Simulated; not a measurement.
# I(V) of Os(0001) + 4 layers Tc(0001) / 4.0 Å vacuum / Os(0001), part 2 of 2

What do a few layers of another metal do to the tunnel current? Case: Os(0001) + 4 layers Tc(0001) / 4.0 Å vacuum / Os(0001).

unnamed code; plane-wave DFT, PBE, PAW files; density and current solved under bias between two reservoirs (Landauer), atoms on ideal sites; PAW set dft+soft_1.

So far. Step 2 (Current against voltage): The biased cycles converged, and the potential of a lead differs from one period to the next by at most 136 meV, more than the few hundredths of an eV wanted.

## (4) The same junction, with changed settings

A repeat with a changed input, to see how far the result depends on it.

This step: plane-wave DFT, PBE, PAW files; density and current solved under bias between two reservoirs (Landauer), atoms on ideal sites; changed: output.current_voltage.kmesh = [14, 14]; PAW set dft+soft_1.

Input file input.yaml:

```yaml
crystal:
  lattice:
    - [2.7341, 0.0, 0.0]
    - [-1.36705, 2.3678000565, 0.0]
    - [0.0, 0.0, 74.3263778767]
  atoms:
    - { symbol: Os, position: [0.3333333333, 0.6666666667, 0.094179216] }
    - { symbol: Os, position: [0.6666666667, 0.3333333333, 0.1232382132] }
    - { symbol: Os, position: [0.3333333333, 0.6666666667, 0.1522972103] }
    - { symbol: Os, position: [0.6666666667, 0.3333333333, 0.1813562074] }
    - { symbol: Os, position: [0.3333333333, 0.6666666667, 0.2104152045] }
    - { symbol: Os, position: [0.6666666667, 0.3333333333, 0.2394742016] }
    - { symbol: Os, position: [0.3333333333, 0.6666666667, 0.2685331987] }
    - { symbol: Os, position: [0.6666666667, 0.3333333333, 0.2975921958] }
    - { symbol: Os, position: [0.3333333333, 0.6666666667, 0.3266511929] }
    - { symbol: Os, position: [0.6666666667, 0.3333333333, 0.35571019] }
    - { symbol: Os, position: [0.3333333333, 0.6666666667, 0.3847691872] }
    - { symbol: Os, position: [0.6666666667, 0.3333333333, 0.4138281843] }
    - { symbol: Tc, position: [0.3333333333, 0.6666666667, 0.4432144597] }
    - { symbol: Tc, position: [0.6666666667, 0.3333333333, 0.4729280134] }
    - { symbol: Tc, position: [0.3333333333, 0.6666666667, 0.5026415671] }
    - { symbol: Tc, position: [0.6666666667, 0.3333333333, 0.5323551208] }
    - { symbol: Os, position: [0.6666666667, 0.3333333333, 0.5861718157] }
    - { symbol: Os, position: [0.3333333333, 0.6666666667, 0.6152308128] }
    - { symbol: Os, position: [0.6666666667, 0.3333333333, 0.64428981] }
    - { symbol: Os, position: [0.3333333333, 0.6666666667, 0.6733488071] }
    - { symbol: Os, position: [0.6666666667, 0.3333333333, 0.7024078042] }
    - { symbol: Os, position: [0.3333333333, 0.6666666667, 0.7314668013] }
    - { symbol: Os, position: [0.6666666667, 0.3333333333, 0.7605257984] }
    - { symbol: Os, position: [0.3333333333, 0.6666666667, 0.7895847955] }
    - { symbol: Os, position: [0.6666666667, 0.3333333333, 0.8186437926] }
    - { symbol: Os, position: [0.3333333333, 0.6666666667, 0.8477027897] }
    - { symbol: Os, position: [0.6666666667, 0.3333333333, 0.8767617868] }
    - { symbol: Os, position: [0.3333333333, 0.6666666667, 0.905820784] }
kpoints:
  mp_grid: { grid: [8, 8, 1] }
hamiltonian:
  xc: pbe
  pseudopotentials: { kind: paw, paw: { Os: "soft_1/Os.paw" } }
scf:
  occupations: { method: fermi_dirac, width: 0.1 }
  max_iter: 80
output:
  current_voltage:
    leads: [[5, 7], [21, 23]]
    bias: [0.5, -0.5, 1.0, -1.0]
    kmesh: [14, 14]
    de: 0.036
    electrode_ends: [15, 16]
  write_potential: true
  write_density: true
  volumetric_format: npy
```

The run is started by

```
$ dft run input.yaml --threads 4 --pin off --max-ram 15360MiB --backend cpu --events-out ev --progress --plain --runs-dir out
```

Numbers of over 12 decimals in the logs are rounded to 6 here.

The program printed:

```text
[...]
Crystal: 28 atoms, lattice volume = 481.174 Å³
Basis set: ecut = 500 eV, 11899 PW (Γ)
Bands: 267, of which v1, the nominal top of the filled ones, is band 222 counted from 1 (221 counted from 0)
Symmetry: 6 space group operations
[...]
k-points: 10 of 64 (time reversal used)
[...]
SCF iter   1: F=—  HF=-294863.367836 eV  |F-HF|=—  |Δ(HF+E_count)|=         —  Δρ=8.06e-2  dr2=3.41e3  ethr=3.10e-3  ⟨swp⟩=7.1  Hψ=10270  notcnv=0  defer=17
[...]
SCF iter  13: F=-294850.427124 eV  HF=-294850.427124 eV  |F-HF|=1.80e-8  |Δ(HF+E_count)|=   5.24e-9  Δρ=9.77e-7  dr2=2.24e-8  ethr=2.25e-11  ⟨swp⟩=9.0  Hψ=6695  notcnv=0
SCF 1 converged in 13 iterations: F = -294850.427124 eV  dr2 = 2.24e-8
[...]
bias +0 V, iteration  1: dr2 2.46e-1 eV, mean Fermi level 19.8369 eV
bias +0 V, iteration  2: dr2 1.14e-2 eV, mean Fermi level 19.8391 eV
bias +0 V, iteration  3: dr2 1.02e-3 eV, mean Fermi level 19.8396 eV
bias +0 V, iteration  4: dr2 8.14e-5 eV, mean Fermi level 19.8399 eV
bias +0 V, iteration  5: dr2 7.14e-6 eV, mean Fermi level 19.8400 eV
bias +0 V, iteration  6: dr2 8.16e-7 eV, mean Fermi level 19.8401 eV
bias +0 V, iteration  7: dr2 1.45e-7 eV, mean Fermi level 19.8401 eV
bias +0 V, iteration  8: dr2 1.66e-8 eV, mean Fermi level 19.8401 eV
bias +0.5 V, iteration  1: dr2 4.54e2 eV, mean Fermi level 19.8202 eV
bias +0.5 V, iteration  2: dr2 6.98e1 eV, mean Fermi level 19.8161 eV
bias +0.5 V, iteration  3: dr2 5.13e-1 eV, mean Fermi level 19.8192 eV
bias +0.5 V, iteration  4: dr2 1.55e-2 eV, mean Fermi level 19.8192 eV
bias +0.5 V, iteration  5: dr2 6.78e-4 eV, mean Fermi level 19.8193 eV
bias +0.5 V, iteration  6: dr2 2.11e-4 eV, mean Fermi level 19.8190 eV
bias +0.5 V, iteration  7: dr2 2.27e-5 eV, mean Fermi level 19.8189 eV
bias +0.5 V, iteration  8: dr2 2.04e-6 eV, mean Fermi level 19.8190 eV
bias +0.5 V, iteration  9: dr2 1.19e-7 eV, mean Fermi level 19.8190 eV
bias +0.5 V, iteration 10: dr2 1.16e-8 eV, mean Fermi level 19.8190 eV
bias -0.5 V, iteration  1: dr2 1.11e0 eV, mean Fermi level 19.8641 eV
bias -0.5 V, iteration  2: dr2 1.09e-1 eV, mean Fermi level 19.8634 eV
bias -0.5 V, iteration  3: dr2 1.42e-3 eV, mean Fermi level 19.8643 eV
bias -0.5 V, iteration  4: dr2 1.89e-4 eV, mean Fermi level 19.8645 eV
bias -0.5 V, iteration  5: dr2 8.77e-5 eV, mean Fermi level 19.8641 eV
bias -0.5 V, iteration  6: dr2 7.04e-6 eV, mean Fermi level 19.8641 eV
bias -0.5 V, iteration  7: dr2 2.27e-6 eV, mean Fermi level 19.8641 eV
bias -0.5 V, iteration  8: dr2 4.67e-7 eV, mean Fermi level 19.8641 eV
bias -0.5 V, iteration  9: dr2 3.75e-8 eV, mean Fermi level 19.8641 eV
bias +1 V, iteration  1: dr2 1.27e0 eV, mean Fermi level 19.7925 eV
bias +1 V, iteration  2: dr2 1.32e-1 eV, mean Fermi level 19.7943 eV
bias +1 V, iteration  3: dr2 1.24e-2 eV, mean Fermi level 19.7952 eV
bias +1 V, iteration  4: dr2 1.76e-3 eV, mean Fermi level 19.7944 eV
bias +1 V, iteration  5: dr2 6.39e-4 eV, mean Fermi level 19.7938 eV
bias +1 V, iteration  6: dr2 3.35e-5 eV, mean Fermi level 19.7939 eV
bias +1 V, iteration  7: dr2 1.41e-5 eV, mean Fermi level 19.7940 eV
bias +1 V, iteration  8: dr2 6.70e-7 eV, mean Fermi level 19.7940 eV
bias +1 V, iteration  9: dr2 7.17e-8 eV, mean Fermi level 19.7940 eV
bias -1 V, iteration  1: dr2 1.85e1 eV, mean Fermi level 19.9025 eV
bias -1 V, iteration  2: dr2 5.16e-1 eV, mean Fermi level 19.9012 eV
bias -1 V, iteration  3: dr2 2.79e-2 eV, mean Fermi level 19.9019 eV
bias -1 V, iteration  4: dr2 1.05e-2 eV, mean Fermi level 19.9026 eV
bias -1 V, iteration  5: dr2 2.05e-3 eV, mean Fermi level 19.9011 eV
bias -1 V, iteration  6: dr2 5.15e-4 eV, mean Fermi level 19.9010 eV
bias -1 V, iteration  7: dr2 2.51e-5 eV, mean Fermi level 19.9010 eV
bias -1 V, iteration  8: dr2 4.67e-6 eV, mean Fermi level 19.9012 eV
bias -1 V, iteration  9: dr2 1.18e-6 eV, mean Fermi level 19.9011 eV
bias -1 V, iteration 10: dr2 6.69e-8 eV, mean Fermi level 19.9011 eV
transmission: 144 of 1440 steps passed
transmission: 288 of 1440 steps passed
[...]
transmission: 1440 of 1440 steps passed
[...]
SCF converged after 13 iterations
Free energy (F): -294850.427124 eV
[...]
Internal energy: -294849.793551 eV  (E = F + TS)
E sigma→0 (E₀):  -294850.110338 eV
Entropy (-TS):   -0.633574 eV (-22.628 meV/atom)
Fermi energy:    19.831390 eV
[...]
--- Band table (eV; the first three rows and the last of 10) ---
  k-point 0: bands = [... 218 lower, 18.4550, 18.4550, 18.7309, 18.7448, 18.7448, 18.7676, 18.7676, 18.7710, ... 41 higher]
  k-point 1: bands = [... 218 lower, 18.3497, 18.4132, 18.4670, 18.4696, 18.5717, 18.6244, 18.6309, 18.6330, ... 41 higher]
  k-point 2: bands = [... 218 lower, 19.0442, 19.1069, 19.1262, 19.1369, 19.2006, 19.3242, 19.3948, 19.4054, ... 41 higher]
  k-point 9: bands = [... 218 lower, 20.6886, 20.7375, 20.8133, 20.8220, 21.1897, 21.1942, 21.2335, 21.2406, ... 41 higher]
--- Current–voltage curve ---
[...]
electrodes : end at 39.57 and 43.57 Å
  density    : 295 bands, filled at a thermal energy of 1.000e-1 eV; current at 300 K
[...]
+0.5     7.1786e-6           7.1534e-6            7.1669e-6      2.0259e-10     +0.447           5.85e-3           51.0   10
      -0.5    -6.9901e-6          -5.7759e-6           -6.9614e-6      5.3634e-10     -0.426          -2.33e-3           90.7   9
[...]
-1    -1.4720e-5          -1.1220e-5           -1.4738e-5       8.6511e-9     -0.793          -1.62e-3          136.3   10
  At 0 V the conductance is 1.6701e-5 S, 2.5798e14 S/m².
```

Wall time 15 min (4 threads of Intel Xeon Platinum 8488C (Sapphire Rapids), shared host); peak memory 4.2 GiB; 50 min of CPU time.

Residual by cycle:

cycle, log10 residual and a bar from the least value:
```
        1        3.5 ##############################
        2        1.4 ########################
        3        0.9 #######################
        4       -0.5 ###################
        5       -0.9 ##################
        6       -1.7 ################
        8       -4.0 ##########
        9       -4.7 ########
       10       -5.3 ######
       11       -6.1 ####
       12       -6.9 ##
       13       -7.6
```

The run finished with changed settings (output.current_voltage.kmesh = [14, 14]); it serves as a test.

The two runs compared:

| quantity | this run | sound run | difference |
| --- | --- | --- | --- |
| conductance at 0 V (S/m²) | 2.580e14 | 2.654e14 | -7.4e12 |
| conductance at 0 V per cell (G₀) | 0.21555 | 0.22177 | -0.00622 |
| current at 0.5 V (A) | 7.179e-6 | 6.803e-6 | 3.8e-7 |
| current at -0.5 V (A) | -6.990e-6 | -7.547e-6 | 5.6e-7 |
| current at 1 V (A) | 1.227e-5 | 1.208e-5 | 1.9e-7 |
| current at -1 V (A) | -1.472e-5 | -1.524e-5 | 5.2e-7 |
| I/V at the lowest positive bias, per cell (G₀) | 0.18530 | 0.17561 | 0.00970 |

One result that differs is the current at 0.5 V, 7.2e-6 A against 6.8e-6 A.

## (5) Results

```
conductance at 0 V        : 2.7e14 S/m²
current density at -1 V   : -2.35e14 A/m²
current density at -0.5 V : -1.17e14 A/m²
current density at 0.5 V  : 1.05e14 A/m²
current density at 1 V    : 1.87e14 A/m²
voltage drop at 1 V       : 0.894 V
```

What this shows: The junction passes 1.9e14 A/m² at 1 V and has a conductance of 2.7e14 S/m² at 0 V. With 0.22 G0 per surface cell the junction lies between tunnelling and contact. 89.4 % of the bias falls between the cuts in the two leads at 1 V, the rest at the reservoirs. From 0.5 to 1 V in size, I/V changes by a factor of 0.89 on the positive branch (near linear) and 1.0 on the negative one (near linear). The conductance at 0 V is 1.3 times I/V at 0.5 V: the 0 V transmission averaged over ±0.25 eV is 0.21; the step from there to 0.18 is the change of the transmission under bias. At ±1 V the current is 1.3 times larger when the upper lead has the higher Fermi level, and the half mesh gives the same sense (1.4). The leads' potential fails to repeat by up to 136 meV, more than the few hundredths of an eV wanted. On every other k-point the current differs by up to 20 % (at 0.5 V), so the mesh isn't converged. Spin-orbit coupling is left out, which matters for Os.

[Logs are printed without paths, hosts, clocks, repeated set-up lines and the standing remarks that a program may print on its own settings, such as how far it seeks lower states.]

[Hosts, paths, dates, database ids (printed as entryN), source tags and the programs' standing remarks are cut or masked in the printed files.]
